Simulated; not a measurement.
# 2H-MoSTe monolayer in a perpendicular field

What dipole does a perpendicular field induce in the 2H-MoSTe monolayer, and does the gap follow? A positive field points along +c.

Method: plane-wave DFT, PBE-D3(BJ), built-in PAW.

## Step 1: Set-up

The cell holds 3 atoms: 1 Te, 1 Mo and 1 S. Its edges and angles: a = 3.365 Å, b = 3.365 Å, c = 37.999 Å, α = 90.0°, β = 90.0°, γ = 120.0°. Vacuum lies along c.

## Step 2: Relaxing the slab

The starting cell is a guess, so the in-plane lattice and the atoms are relaxed first, with the slab cut off from its images along the normal.

input.yaml reads:

```yaml
crystal:
  lattice:
    - [3.365, 0.0, 0.0]
    - [-1.6825, 2.9141754837, 0.0]
    - [0.0, 0.0, 37.999351553]
  atoms:
    - { symbol: Te, position: [0.3333333333, 0.6666666667, 0.4539551149] }
    - { symbol: Mo, position: [0.0, 0.0, 0.5065045491] }
    - { symbol: S, position: [0.3333333333, 0.6666666667, 0.5460448851] }
  periodic: [true, true, false]
kpoints:
  mp_grid: { grid: [12, 12, 1] }
hamiltonian:
  xc: pbe
  dispersion: d3bj
scf:
  occupations: { method: fermi_dirac, width: 0.05 }
  convergence: { dr2_threshold: 1.0e-09 }
relax:
  f_tol: 0.004
  max_steps: 90
  cell: {}
output:
  write_potential: true
  write_density: true
  volumetric_format: npy
```

Command:

```bash
dft run input.yaml --threads 2 --pin off --max-ram 3072MiB --backend cpu --events-out ev --progress --plain --runs-dir out
```

Numbers of over 12 decimals in the logs are rounded to 6 here.

Log:

```text
Warning: relax.cell: scf.convergence.dr2_threshold = 1e-9 eV is looser than the 1.64624868024e-10 eV advised for a relaxation that steers and ends on the stress (1e-10 eV for each atom of the cell: 3, times the square of relax.cell.stress_2d_tol = 0.05 N/m over 13.5 Å (the atoms' height at the walk's start and 5 Å past either face), 3.704e-2 GPa, over a crystal's default 0.05). What an SCF threshold leaves in a stress goes as its square root, and in the free energy as the threshold itself, and one threshold admits the most on a small cell: [figures from the program's tests cut] Set scf.convergence.dr2_threshold to 1.64624868024e-10 eV or tighter. [rest of the remark cut]
Engine: dft, aarch64-unknown-linux-gnu
Pseudopotentials: kind: paw
Pseudopotential: Te, paw, valence charge 16, recommended cutoff 420 eV (normal), Te.paw
Pseudopotential: Mo, paw, valence charge 14, recommended cutoff 420 eV (normal), Mo.paw
Pseudopotential: S, paw, valence charge 6, recommended cutoff 420 eV (normal), S.paw
Functional definition: PBE
  parameter kappa = 0.804
  parameter beta = 0.066725
  exchange = pbe_x(kappa = kappa, mu = beta*pi^2/3)
  correlation = pbe_c(beta = beta)
Crystal: 3 atoms, lattice volume = 372.629 Å³
Basis set: ecut = 420 eV, 7363 PW (Γ), exchange–correlation on 48×48×512 points (8 copies of the dense FFT grid, shifted against one another)
Bands: 22, of which v1, the nominal top of the filled ones, is band 18 counted from 1 (17 counted from 0)
Symmetry: 6 space group operations
Space group: P3m1 (ITA 156), of the structure as read, at distance tolerance 7.2e-5 Å
k-points: 19 of 144 (time reversal used)
Non-local potential: Te, projectors of the file, l = 0: 2, l = 1: 2, l = 2: 2, l = 3: 2
Non-local potential: Mo, projectors of the file, l = 0: 3, l = 1: 2, l = 2: 2, l = 3: 1
Non-local potential: S, projectors of the file, l = 0: 2, l = 1: 2, l = 2: 2
PAW form: soft (Blöchl's): semilocal exchange-correlation on the pseudo side does not see the compensation charge
PAW one-centre angular grid: Te, 590 points (default); XC on 64 Gauss nodes
PAW one-centre angular grid: Mo, 590 points (default); XC on 64 Gauss nodes
PAW one-centre angular grid: S, 110 points (default); XC on 64 Gauss nodes
Initial density: superposition of atomic densities (neutral atoms: chi_scale 0, normalization atom), corrected by the library's trained network
Initial wavefunctions: pseudopotential atomic-orbital guess
Functional: x = pbe(κ = 0.804, μ = 0.219515), c = pbe(β = 0.066725)
SCF iter   1: F=—  HF=-12840.552602 eV  |F-HF|=—  |Δ(HF+E_count)|=         —  Δρ=2.55e-3  dr2=4.64e-2  ethr=1.77e-3  ⟨swp⟩=15.7  Hψ=3587  notcnv=0
preconditioner: auto → Resta (q_TF=auto, 1.848 Å⁻¹)  ε∞=2.3  [insulator: Δε(μ)=0.968 eV  Ē_g=7.107 eV  σ=0.050 eV  W_gap=1.00  n_scr=22 (ndim 8)  ℏωp=8.2 eV  f_vac=0.799  D(μ)=0.00/eV (n_scr^D=0)  ε∞_Penn≈2.3  vacuum switching on, ρ_ref=3.7e-3 e/Å³]
SCF iter   2: F=—  HF=-12840.568457 eV  |F-HF|=—  |Δ(HF+E_count)|=   1.59e-2  Δρ=2.46e-3  dr2=2.08e-1  ethr=1.29e-4  ⟨swp⟩=4.6  Hψ=1107  notcnv=0
SCF iter   3: F=—  HF=-12840.554730 eV  |F-HF|=—  |Δ(HF+E_count)|=   1.37e-2  Δρ=1.05e-3  dr2=8.24e-3  ethr=1.29e-4  ⟨swp⟩=3.3  Hψ=660  notcnv=0
SCF iter   4: F=—  HF=-12840.555914 eV  |F-HF|=—  |Δ(HF+E_count)|=   1.18e-3  Δρ=2.74e-4  dr2=5.52e-4  ethr=2.29e-5  ⟨swp⟩=2.0  Hψ=553  notcnv=0
SCF iter   5: F=—  HF=-12840.556094 eV  |F-HF|=—  |Δ(HF+E_count)|=   1.80e-4  Δρ=6.84e-5  dr2=3.40e-5  ethr=1.53e-6  ⟨swp⟩=3.2  Hψ=811  notcnv=0
SCF iter   6: F=—  HF=-12840.556074 eV  |F-HF|=—  |Δ(HF+E_count)|=   1.95e-5  Δρ=4.69e-5  dr2=2.94e-5  ethr=9.44e-8  ⟨swp⟩=3.4  Hψ=806  notcnv=0
SCF iter   7: F=—  HF=-12840.556075 eV  |F-HF|=—  |Δ(HF+E_count)|=   8.85e-7  Δρ=1.25e-5  dr2=2.10e-6  ethr=8.17e-8  ⟨swp⟩=2.5  Hψ=583  notcnv=0
SCF iter   8: F=—  HF=-12840.556066 eV  |F-HF|=—  |Δ(HF+E_count)|=   8.91e-6  Δρ=4.28e-6  dr2=1.16e-7  ethr=5.83e-9  ⟨swp⟩=2.9  Hψ=689  notcnv=0
SCF iter   9: F=—  HF=-12840.556067 eV  |F-HF|=—  |Δ(HF+E_count)|=   2.15e-7  Δρ=1.19e-6  dr2=7.83e-9  ethr=3.21e-10  ⟨swp⟩=3.3  Hψ=947  notcnv=0
SCF iter  10: F=—  HF=-12840.556067 eV  |F-HF|=—  |Δ(HF+E_count)|=   8.59e-9  Δρ=4.24e-7  dr2=1.95e-9  ethr=2.18e-11  ⟨swp⟩=3.2  Hψ=894  notcnv=0
SCF iter  11: F=-12840.556067 eV  HF=-12840.556067 eV  |F-HF|=1.95e-10  |Δ(HF+E_count)|=  4.27e-10  Δρ=1.17e-7  dr2=7.87e-11  ethr=2.78e-12  ⟨swp⟩=12.7  Hψ=3308  notcnv=0
SCF 1 converged in 11 iterations: F = -12840.556067 eV  dr2 = 7.87e-11
  greatest PAW one-centre occupation: 0.998 electrons in one spin orbital (limit 2), on the Mo atom at site 1 (counted from 0), in its partial waves of l = 0
relax step   1: F+E_penalty+E_count = -12840.55606665 eV  Δ(F+E_penalty+E_count) = +0.000e0 eV  max|allowed force component| = 1.147e0 eV/Å  Δτ_max = 0.0000 Å  P = -3.345 N/m  Ω = 372.629 Å³  fix = [c, alpha, beta]  reactions: c +0.000 N/m  (11 SCF iters, accepted)
Crystal: 3 atoms, lattice volume = 367.144 Å³
Basis set: ecut = 420 eV, 7291 PW (Γ), exchange–correlation on 48×48×512 points (8 copies of the dense FFT grid, shifted against one another)
Initial density: handed on by an earlier stage of this run
Initial wavefunctions: those handed on with the density
iter 1 solved again at ethr=5.62e-4 eV; its pass at ethr=3.10e-3 eV (dr2=2.02e-1 eV) is discarded
SCF iter   1: F=—  HF=-12840.421668 eV  |F-HF|=—  |Δ(HF+E_count)|=         —  Δρ=5.74e-3  dr2=2.06e-1  ethr=5.62e-4  ⟨swp⟩=2.0  Hψ=3756  notcnv=0
preconditioner: auto → Resta (q_TF=auto, 1.853 Å⁻¹)  ε∞=2.2  [insulator: Δε(μ)=0.853 eV  Ē_g=7.613 eV  σ=0.050 eV  W_gap=1.00  n_scr=22 (ndim 8)  ℏωp=8.2 eV  f_vac=0.808  D(μ)=0.00/eV (n_scr^D=0)  ε∞_Penn≈2.2  vacuum switching on, ρ_ref=4.2e-3 e/Å³]
SCF iter   2: F=—  HF=-12840.424775 eV  |F-HF|=—  |Δ(HF+E_count)|=   3.11e-3  Δρ=4.70e-3  dr2=2.29e-1  ethr=5.62e-4  ⟨swp⟩=3.2  Hψ=723  notcnv=0
SCF iter   3: F=—  HF=-12840.392274 eV  |F-HF|=—  |Δ(HF+E_count)|=   3.25e-2  Δρ=1.95e-3  dr2=8.91e-3  ethr=5.62e-4  ⟨swp⟩=2.7  Hψ=666  notcnv=0
SCF iter   4: F=—  HF=-12840.396586 eV  |F-HF|=—  |Δ(HF+E_count)|=   4.31e-3  Δρ=1.24e-3  dr2=2.55e-2  ethr=2.48e-5  ⟨swp⟩=2.5  Hψ=949  notcnv=0
SCF iter   5: F=—  HF=-12840.394191 eV  |F-HF|=—  |Δ(HF+E_count)|=   2.40e-3  Δρ=5.44e-4  dr2=2.89e-3  ethr=2.48e-5  ⟨swp⟩=2.8  Hψ=651  notcnv=0
SCF iter   6: F=—  HF=-12840.393795 eV  |F-HF|=—  |Δ(HF+E_count)|=   3.97e-4  Δρ=1.73e-4  dr2=3.19e-4  ethr=8.04e-6  ⟨swp⟩=3.8  Hψ=824  notcnv=0
SCF iter   7: F=—  HF=-12840.393765 eV  |F-HF|=—  |Δ(HF+E_count)|=   3.00e-5  Δρ=5.65e-5  dr2=3.24e-5  ethr=8.86e-7  ⟨swp⟩=2.8  Hψ=700  notcnv=0
[...]
Crystal: 3 atoms, lattice volume = 365.479 Å³
Basis set: ecut = 420 eV, 7267 PW (Γ), exchange–correlation on 48×48×512 points (8 copies of the dense FFT grid, shifted against one another)
iter 1 solved again at ethr=3.35e-4 eV; its pass at ethr=3.10e-3 eV (dr2=1.21e-1 eV) is discarded
SCF iter   1: F=—  HF=-12840.652070 eV  |F-HF|=—  |Δ(HF+E_count)|=         —  Δρ=4.39e-3  dr2=1.21e-1  ethr=3.35e-4  ⟨swp⟩=2.1  Hψ=3559  notcnv=0
preconditioner: auto → Resta (q_TF=auto, 1.854 Å⁻¹)  ε∞=2.2  [insulator: Δε(μ)=1.216 eV  Ē_g=7.402 eV  σ=0.050 eV  W_gap=1.00  n_scr=22 (ndim 8)  ℏωp=8.2 eV  f_vac=0.799  D(μ)=0.00/eV (n_scr^D=0)  ε∞_Penn≈2.2  vacuum switching on, ρ_ref=4.0e-3 e/Å³]
SCF iter   2: F=—  HF=-12840.655639 eV  |F-HF|=—  |Δ(HF+E_count)|=   3.57e-3  Δρ=3.60e-3  dr2=1.74e-1  ethr=3.35e-4  ⟨swp⟩=3.7  Hψ=790  notcnv=0
SCF iter   3: F=—  HF=-12840.636054 eV  |F-HF|=—  |Δ(HF+E_count)|=   1.96e-2  Δρ=1.55e-3  dr2=8.78e-3  ethr=3.35e-4  ⟨swp⟩=3.1  Hψ=757  notcnv=0
SCF iter   4: F=—  HF=-12840.638482 eV  |F-HF|=—  |Δ(HF+E_count)|=   2.43e-3  Δρ=1.17e-3  dr2=3.01e-2  ethr=2.44e-5  ⟨swp⟩=3.3  Hψ=963  notcnv=0
SCF iter   5: F=—  HF=-12840.636085 eV  |F-HF|=—  |Δ(HF+E_count)|=   2.40e-3  Δρ=2.62e-4  dr2=2.59e-4  ethr=2.44e-5  ⟨swp⟩=2.6  Hψ=621  notcnv=0
SCF iter   6: F=—  HF=-12840.636046 eV  |F-HF|=—  |Δ(HF+E_count)|=   3.85e-5  Δρ=6.66e-5  dr2=2.80e-5  ethr=7.20e-7  ⟨swp⟩=4.5  Hψ=1011  notcnv=0
SCF iter   7: F=—  HF=-12840.636003 eV  |F-HF|=—  |Δ(HF+E_count)|=   4.29e-5  Δρ=1.72e-5  dr2=1.73e-6  ethr=7.76e-8  ⟨swp⟩=2.6  Hψ=653  notcnv=0
SCF iter   8: F=—  HF=-12840.635995 eV  |F-HF|=—  |Δ(HF+E_count)|=   8.55e-6  Δρ=4.16e-6  dr2=8.16e-8  ethr=4.81e-9  ⟨swp⟩=3.4  Hψ=908  notcnv=0
SCF iter   9: F=—  HF=-12840.635995 eV  |F-HF|=—  |Δ(HF+E_count)|=   5.40e-8  Δρ=1.70e-6  dr2=9.06e-9  ethr=2.27e-10  ⟨swp⟩=3.2  Hψ=905  notcnv=0
SCF iter  10: F=-12840.635995 eV  HF=-12840.635995 eV  |F-HF|=5.15e-10  |Δ(HF+E_count)|=   1.80e-9  Δρ=3.57e-7  dr2=6.15e-10  ethr=2.78e-12  ⟨swp⟩=12.2  Hψ=4187  notcnv=0
SCF 3 converged in 10 iterations: F = -12840.635995 eV  dr2 = 6.15e-10
relax step   3: F+E_penalty+E_count = -12840.63599497 eV  Δ(F+E_penalty+E_count) = -7.993e-2 eV  max|allowed force component| = 2.758e-1 eV/Å  Δτ_max = 0.0498 Å  P = -0.699 N/m  Ω = 365.479 Å³  energy of the carried Pulay correction = +1.947e-4 eV  fix = [c, alpha, beta]  reactions: c -0.000 N/m  (10 SCF iters, accepted)
[...]
relax step   4: F+E_penalty+E_count = -12840.63996617 eV  Δ(F+E_penalty+E_count) = -3.971e-3 eV  max|allowed force component| = 4.494e-2 eV/Å  Δτ_max = 0.0183 Å  P = +0.071 N/m  Ω = 364.349 Å³  energy of the carried Pulay correction = +2.258e-4 eV  fix = [c, alpha, beta]  reactions: c +0.000 N/m  (9 SCF iters, accepted)
[...]
relax step   5: F+E_penalty+E_count = -12840.64006582 eV  Δ(F+E_penalty+E_count) = -9.965e-5 eV  max|allowed force component| = 3.136e-3 eV/Å  Δτ_max = 0.0030 Å  P = +0.001 N/m  Ω = 364.280 Å³  energy of the carried Pulay correction = +2.277e-4 eV  fix = [c, alpha, beta]  reactions: c +0.000 N/m  (8 SCF iters, accepted)
Initial wavefunctions: pseudopotential atomic-orbital guess (no wavefunctions were taken with the density)
iter 1 solved again at ethr=1.54e-7 eV; its pass at ethr=3.10e-3 eV (dr2=5.55e-5 eV) is discarded
SCF iter   1: F=—  HF=-12840.639891 eV  |F-HF|=—  |Δ(HF+E_count)|=         —  Δρ=1.26e-5  dr2=8.16e-8  ethr=1.54e-7  ⟨swp⟩=6.6  Hψ=5693  notcnv=0
preconditioner: auto → Resta (q_TF=auto, 1.855 Å⁻¹)  ε∞=2.2  [insulator: Δε(μ)=1.190 eV  Ē_g=7.401 eV  σ=0.050 eV  W_gap=1.00  n_scr=22 (ndim 8)  ℏωp=8.3 eV  f_vac=0.801  D(μ)=0.00/eV (n_scr^D=0)  ε∞_Penn≈2.2  vacuum switching on, ρ_ref=4.0e-3 e/Å³]
SCF iter   2: F=—  HF=-12840.639829 eV  |F-HF|=—  |Δ(HF+E_count)|=   6.21e-5  Δρ=6.27e-6  dr2=2.17e-8  ethr=2.27e-10  ⟨swp⟩=4.6  Hψ=1253  notcnv=0
SCF iter   3: F=—  HF=-12840.639829 eV  |F-HF|=—  |Δ(HF+E_count)|=   3.65e-8  Δρ=1.76e-6  dr2=1.07e-7  ethr=6.02e-11  ⟨swp⟩=2.7  Hψ=821  notcnv=0  recentre
SCF iter   4: F=—  HF=-12840.639829 eV  |F-HF|=—  |Δ(HF+E_count)|=   7.55e-9  Δρ=1.05e-6  dr2=5.63e-9  ethr=6.02e-11  ⟨swp⟩=3.1  Hψ=659  notcnv=0
SCF iter   5: F=-12840.639829 eV  HF=-12840.639829 eV  |F-HF|=5.82e-10  |Δ(HF+E_count)|=  5.29e-10  Δρ=2.45e-7  dr2=1.74e-10  ethr=2.78e-12  ⟨swp⟩=14.9  Hψ=4128  notcnv=0
SCF 6 converged in 5 iterations: F = -12840.639829 eV  dr2 = 1.74e-10
relax step   6: F+E_penalty+E_count = -12840.63982882 eV  Δ(F+E_penalty+E_count) = +2.370e-4 eV  max|allowed force component| = 3.094e-3 eV/Å  Δτ_max = 0.0000 Å  P = +0.002 N/m  Ω = 364.280 Å³  fix = [c, alpha, beta]  reactions: c +0.000 N/m  stress off target by 1.79e-3 N/m on what of the cell is left free  SCF on the basis re-selected at this cell (its energy is not comparable with the rows above)  (5 SCF iters)
basis re-selected at this cell: Δ(F+E_penalty+E_count) = +2.370e-4 eV, ΔP = +0.001 N/m vs the last step (what re-selecting the basis moved, of the pressure what is left beyond the Pulay correction that the steps carried, after the strain that the cell walked since its last selection, with what the two solves' SCF thresholds leave and, on support functions, any second-order correction that the steps lacked; it is no m [...]
SCF converged after 5 iterations
Free energy (F): -12840.639829 eV
Harris-Foulkes:  -12840.639829 eV  (|F-HF|=5.82e-10)
Internal energy: -12840.639828 eV  (E = F + TS)
E sigma→0 (E₀):  -12840.639828 eV
Entropy (-TS):   -0.000001 eV (-0.000 meV/atom)
Fermi energy:    -4.596759 eV
--- Per-component energies (eV) ---
  E_band       = -973.806183
  E_kinetic    = 730.141124
  E_local      = -99076.209805  (includes V_loc(G=0)·N_el)
  E_nonlocal   = -138.603269
  E_hartree    = 49230.816585
  E_xc         = -405.592955
  E_vxc        = -421.564672  (∫ρ·V_xc dr)
  E_paw        = -8464.219557  (= ΣΔE_a)
  E_vpaw       = -529.201310  (= ΣTr[D̂ρ^β])
  E_aug_tail   = -0.000149  (compensation charges beyond the density's cutoff)
  E_ewald      = 45284.110806
  E_disp       = -1.082607  (pairwise vdW)
  E_smearing   = -0.000001  (= −TS)
  E_closure    = 0.000000  (closes the sum)
  Σ components = -12840.639829   (vs F -12840.639829, Δ=0.00e0)
--- Forces (eV/Å), atoms counted from 1 ---
  atom   1  Te     0.00000000    -0.00000000     0.00045536
  atom   2  Mo    -0.00000000     0.00000000     0.00263731
  atom   3  S      0.00000000    -0.00000000    -0.00309429
  max |Σ_I F_I| component: 1.62e-6 eV/Å
--- 2D stress c σ (N/m, compression-positive) ---
        0.001795       0.000000      -0.000000
        0.000000       0.001795      -0.000000
       -0.000000      -0.000000       0.000000
  P = ½ c Tr σ = 0.0018 N/m
--- Band table (eV; the first three rows and the last of 19) ---
  k-point 0: bands = [... 14 lower, -7.7568, -6.0870, -6.0870, -5.1646, -2.5565, -2.5565, -1.4269, -1.4269]
  k-point 1: bands = [... 14 lower, -7.5912, -6.2419, -6.1730, -5.1852, -2.6973, -2.5021, -2.0895, -1.5690]
  k-point 2: bands = [... 14 lower, -7.6798, -6.6337, -6.3013, -5.3854, -3.2168, -2.7028, -2.5863, -1.6875]
  k-point 18: bands = [... 14 lower, -8.5817, -8.3234, -7.2638, -5.4869, -3.9741, -3.0130, -2.2512, -0.8938]
  the weakly bound empty levels are not read free of the cell's end (no_gap_told)
--- Relaxed structure (5 steps of the walk, 4 accepted, 1 SCFs on fresh bases) ---
  F+E_penalty+E_count = -12840.63982882 eV   max|allowed force component| = 3.094e-3 eV/Å   (the final SCF, on the basis selected at the relaxed cell)
  cell:  # Å, volume = 364.2803 Å³
    - [3.327089, 0.0, 0]
    - [-1.663545, 2.881344, 0]
    - [0, 0, 37.999351553]
  atoms:
    - { symbol: Te, position: [0.333333, 0.666667, 0.455669] }
    - { symbol: Mo, position: [0, -3.700743415524894e-17, 0.505956] }
    - { symbol: S, position: [0.333333, 0.666667, 0.544879] }
```

The job ended after 47 s (2 threads of Arm Neoverse V2, shared host; peak memory 0.59 GiB).

Step by step:

```csv
step,energy less that of the first step (eV),largest force component (eV/Å),volume (Å³)
1,0.0000,1.1466,372.63
2,0.1623,2.9070,367.14
3,-0.0799,0.2758,365.48
4,-0.0839,0.0449,364.35
5,-0.0840,0.0031,364.28
6*,-0.0838,0.0031,364.28
```

Relaxation steps marked * repeat the geometry before them on a plane-wave basis chosen anew for their cell, so energy and pressure can jump there. Relaxation step 2 was tried and not accepted.

The run keeps the 6 symmetry operations that it works with, so distortions that break them were not tested.

```csv
cell as run,before,after,change
a (Å),3.365,3.327,-1.1 %
b (Å),3.365,3.327,-1.1 %
```

The atoms that moved most (Å, along periodic axes as changes of fractional coordinates times the final cell, across vacuum about the mean position):

```csv
atom,dx,dy,dz,length
Te1,0.000,0.000,0.065,0.065
S3,0.000,0.000,-0.044,0.044
Mo2,0.000,0.000,-0.021,0.021
```

The relaxed structure:

```
Te Mo S
1.0
     3.32709    0.00000    0.00000
    -1.66354    2.88134    0.00000
     0.00000    0.00000   37.99935
Te Mo S
1 1 1
Direct
  0.33333 0.66667 0.45567
  0.00000 0.00000 0.50596
  0.33333 0.66667 0.54488
```

The lattice constant a goes from 3.365 to 3.327 Å.

[end of part 1 of 2]

[Logs are printed without paths, hosts, clocks, repeated set-up lines and the standing remarks that a program may print on its own settings, such as how far it seeks lower states.]

[Hosts, paths, dates, database ids (printed as entryN), source tags and the programs' standing remarks are cut or masked in the printed files.]

[Maps of the electrostatic potential energy from the program leave out the sawtooth potential of an applied field or a dipole correction, so their vacuum need not be flat; planar profiles and work functions include it.]
